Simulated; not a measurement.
# Simulated STM of Hf2NOS MXene, 3 layers, AB, part 3 of 3

Aim: Tersoff-Hamann images and vacuum spectra of Hf2NOS MXene, 3 layers, AB.

Plane-wave DFT, PBE-D3(BJ), built-in PAW (the session's first sound run).

So far. Step 2 (Relaxation): The lattice constant a goes from 3.217 to 3.290 Å. Step 3 (Band densities for the images): Over the biases and setpoints the corrugation runs from 0.11 to 0.20 Å.

### Step 4. A changed input

Level of this step: plane-wave DFT, PBE-D3(BJ), built-in PAW; Tersoff-Hamann images.

A run with a changed input: it repeats the earlier run that gave the images with kpoints.mp_grid.grid from [24, 24, 1] to [6, 6, 1]; its output block differs too.

Input file input.yaml:

```yaml
crystal:
  lattice:
    - [3.2903668793, 0.0, 0.0]
    - [-1.6451834396, 2.8495413052, 0.0]
    - [0.0, 0.0, 38.3545035571]
  atoms:
    - { symbol: S, position: [0.3333333333, 0.6666666667, 0.2216167389] }
    - { symbol: Hf, position: [0.6666666667, 0.3333333333, 0.263018965] }
    - { symbol: "N", position: [0.0, 0.0, 0.2981796164] }
    - { symbol: Hf, position: [0.3333333333, 0.6666666667, 0.3316710209] }
    - { symbol: O, position: [0.6666666667, 0.3333333333, 0.3558829347] }
    - { symbol: S, position: [0.6666666667, 0.3333333333, 0.4389426069] }
    - { symbol: Hf, position: [0.0, 0.0, 0.4803543474] }
    - { symbol: "N", position: [0.3333333333, 0.6666666667, 0.515415824] }
    - { symbol: Hf, position: [0.6666666667, 0.3333333333, 0.5490019087] }
    - { symbol: O, position: [0.0, 0.0, 0.5728471045] }
    - { symbol: S, position: [0.3333333333, 0.6666666667, 0.6437634802] }
    - { symbol: Hf, position: [0.6666666667, 0.3333333333, 0.6852227457] }
    - { symbol: "N", position: [0.0, 0.0, 0.7202249314] }
    - { symbol: Hf, position: [0.3333333333, 0.6666666667, 0.7535564475] }
    - { symbol: O, position: [0.6666666667, 0.3333333333, 0.7783832611] }
kpoints:
  mp_grid: { grid: [6, 6, 1] }
hamiltonian:
  xc: pbe
  dispersion: d3bj
scf:
  occupations: { method: fermi_dirac, width: 0.05 }
  convergence: { dr2_threshold: 1.0e-09 }
  n_extra_bands: 24
efield:
  axis: 3
  dipole_correction: true
  ramp_position: 0.97
  ramp_width: 0.06
output:
  band_densities: [{ e_range: [-2.0, 0] }, { e_range: [0, 2.0] }]
  write_potential: true
  write_density: true
  volumetric_format: npy
```

The run is started by

```console
$ dft run input.yaml --threads 4 --pin off --max-ram 12288MiB --backend cpu --events-out ev --progress --plain --runs-dir out
```

Numbers of over 12 decimals in the logs are rounded to 6 here.

The program printed:

```text
[...]
Crystal: 15 atoms, lattice volume = 359.613 Å³
Basis set: ecut = 420 eV, 7137 PW (Γ)
Bands: 128, of which v1, the nominal top of the filled ones, is band 104 counted from 1 (103 counted from 0)
Symmetry: 6 space group operations
[...]
k-points: 7 of 36 (time reversal used)
[...]
SCF iter   1: F=—  HF=-99916.398099 eV  |F-HF|=—  |Δ(HF+E_count)|=         —  Δρ=1.33e-2  dr2=8.40e1  ethr=1.77e-3  p=0.158 e·Å  D=7.94e-2 V/Å  ΔV_dip=-3.05 eV  dr2_dipole=8.12e1  V_vac-E_F(+/−)=3.79/6.83 eV  ⟨swp⟩=7.3  Hψ=3573  notcnv=0  defer=73
[...]
SCF iter  19: F=-99915.410206 eV  HF=-99915.410206 eV  |F-HF|=1.03e-9  |Δ(HF+E_count)|=  2.47e-10  Δρ=1.52e-7  dr2=9.69e-10  ethr=1.00e-12  p=0.048 e·Å  D=2.40e-2 V/Å  ΔV_dip=-0.92 eV  dr2_dipole=1.51e-10  V_vac-E_F(+/−)=4.42/5.33 eV  ⟨swp⟩=14.3  Hψ=4141  notcnv=0
SCF 1 converged in 19 iterations: F = -99915.410206 eV  dr2 = 9.69e-10
[...]
SCF converged after 19 iterations
Free energy (F): -99915.410206 eV
[...]
Internal energy: -99915.319465 eV  (E = F + TS)
E sigma→0 (E₀):  -99915.364836 eV
Entropy (-TS):   -0.090741 eV (-6.049 meV/atom)
Fermi energy:    7.954601 eV
Dipole field:    D = 0.023947 V/Å  (p = 0.047591 e·Å, saw-weighted, corrected)
Work function:   Φ+ = 4.4163 eV   Φ− = 5.3348 eV
[...]
--- Band table (eV; the first three rows and the last of 7) ---
  k-point 0: bands = [... 100 lower, 6.7876, 6.7876, 8.5778, 8.5949, 8.6122, 8.6279, 8.6279, 8.6316, ... 20 higher]
  k-point 1: bands = [... 100 lower, 6.3352, 6.3627, 7.8927, 7.9217, 7.9510, 9.3251, 9.3556, 9.3721, ... 20 higher]
  k-point 2: bands = [... 100 lower, 6.0284, 6.0672, 7.0658, 7.1299, 7.2051, 9.7361, 9.7924, 9.8604, ... 20 higher]
  k-point 6: bands = [... 100 lower, 4.8452, 4.8517, 9.1609, 9.1770, 9.1840, 9.4142, 9.4166, 9.4749, ... 20 higher]
--- Band densities, each state counted as filled ---
  window                                       electrons  max residual (eV)  cut levels
  e_range: [-2, 0]                              5.666667             2.5e-6           0
  e_range: [0, 2]                              10.111111             1.9e-4           0
```

The job ended after 17 s (4 threads of Intel Xeon Platinum 8259CL at 2.50GHz (Skylake/Cascade Lake), shared host; peak memory 1.3 GiB).

```
                                    quantity  this run  earlier run  difference
              work function, upper face (eV)     4.416        4.431      -0.014
              work function, lower face (eV)     5.335        5.411      -0.076
               dipole along the normal (e·Å)   0.04759      0.05078     -0.0032
                decay constant at -2 V (Å⁻¹)     1.270        1.314      -0.045
corrugation at -2 V, setpoint from 3.5 Å (Å)    0.1531       0.1760      -0.023
                decay constant at +2 V (Å⁻¹)    0.9558       0.9151       0.041
corrugation at +2 V, setpoint from 3.5 Å (Å)    0.1982       0.1489       0.049
```

What moves beyond 0.01 in its unit (for the dipole 0.5 % and 5e-5 e·Å, for corrugations under 0.1 Å a tenth of their size): dipole along the normal (-0.00319 e·Å), work function, lower face (-0.076 eV), corrugation at +2 V, setpoint from 3.5 Å (+0.0493 Å), decay constant at -2 V (-0.0449 Å⁻¹) and decay constant at +2 V (+0.0407 Å⁻¹), among others.

The change shows in the results, which are not taken further.

### Step 5. The same run with other settings

Another changed input: it repeats the earlier run that gave the images with scf.n_extra_bands from 24 to 16 and total_charge to -1; its output block differs too.

input.yaml, as its differences from that of step 4:

```diff
@@ -22,3 +22,3 @@
 kpoints:
-  mp_grid: { grid: [6, 6, 1] }
+  mp_grid: { grid: [24, 24, 1] }
 hamiltonian:
@@ -29,3 +29,3 @@
   convergence: { dr2_threshold: 1.0e-09 }
-  n_extra_bands: 24
+  n_extra_bands: 16
 efield:
@@ -40 +40,2 @@
   volumetric_format: npy
+total_charge: -1
```

The program printed:

```text
Error: efield: with total_charge ≠ 0 without external_charges — the saw-weighted dipole of a charged cell depends on the ramp position (the isolated-slab reference a dipole correction restores does not exist for a charged slab), so the field energy is ill-defined under the jellium convention; neutralise the cell or drop the efield: block, which crystal.periodic lets a charged slab do
```

Elapsed: 0.03 s, on 4 threads; peak memory 0.044 GiB.

The program refused the input before any cycle.

The program's message: “Error: efield: with total_charge ≠ 0 without external_charges — the saw-weighted dipole of a charged cell depends on the ramp position (the isolated-slab reference a dipole correction restores does no …”

### Step 6. Results

```
work function                                                         : 4.43 eV
filled states, sample bias -1.2 V, setpoint the mean density at 3.5 Å : corrugation 0.20 Å, highest over O
filled states, sample bias -2 V, setpoint the mean density at 3.5 Å   : corrugation 0.18 Å, highest over O
filled states, sample bias -2.8 V, setpoint the mean density at 3.5 Å : corrugation 0.17 Å, highest over O
empty states, sample bias +1.2 V, setpoint the mean density at 3.5 Å  : corrugation 0.15 Å, highest over Hf
empty states, sample bias +2 V, setpoint the mean density at 3.5 Å    : corrugation 0.15 Å, highest over Hf
empty states, sample bias +2.8 V, setpoint the mean density at 3.5 Å  : corrugation 0.11 Å, highest over Hf
```

The bright spots lie over O in the filled states and over Hf in the empty states, with corrugations from 0.11 to 0.20 Å. Filled states show O and empty states show Hf: the contrast follows the local density of states, not the height of the atoms alone. Between 3 and 5 Å the density falls as exp(−2κz) with κ from 0.77 to 1.33 Å⁻¹, so the current drops by a factor of 4.7 to 14 per ångström. The Tersoff-Hamann model takes an s-wave tip and leaves out forces between tip and sample. The first relaxation ran with spin and lost its moment, and the later runs have none; other magnetic states were not tried. Spin-orbit coupling is left out, which matters for the bands of elements this heavy. The MXene's terminations sit over the metal atoms of its far layer; the site over carbon or nitrogen, which some compounds prefer, was not run.

[Logs are printed without paths, hosts, clocks, repeated set-up lines and the standing remarks that a program may print on its own settings, such as how far it seeks lower states.]

[Hosts, paths, dates, database ids (printed as entryN), source tags and the programs' standing remarks are cut or masked in the printed files.]
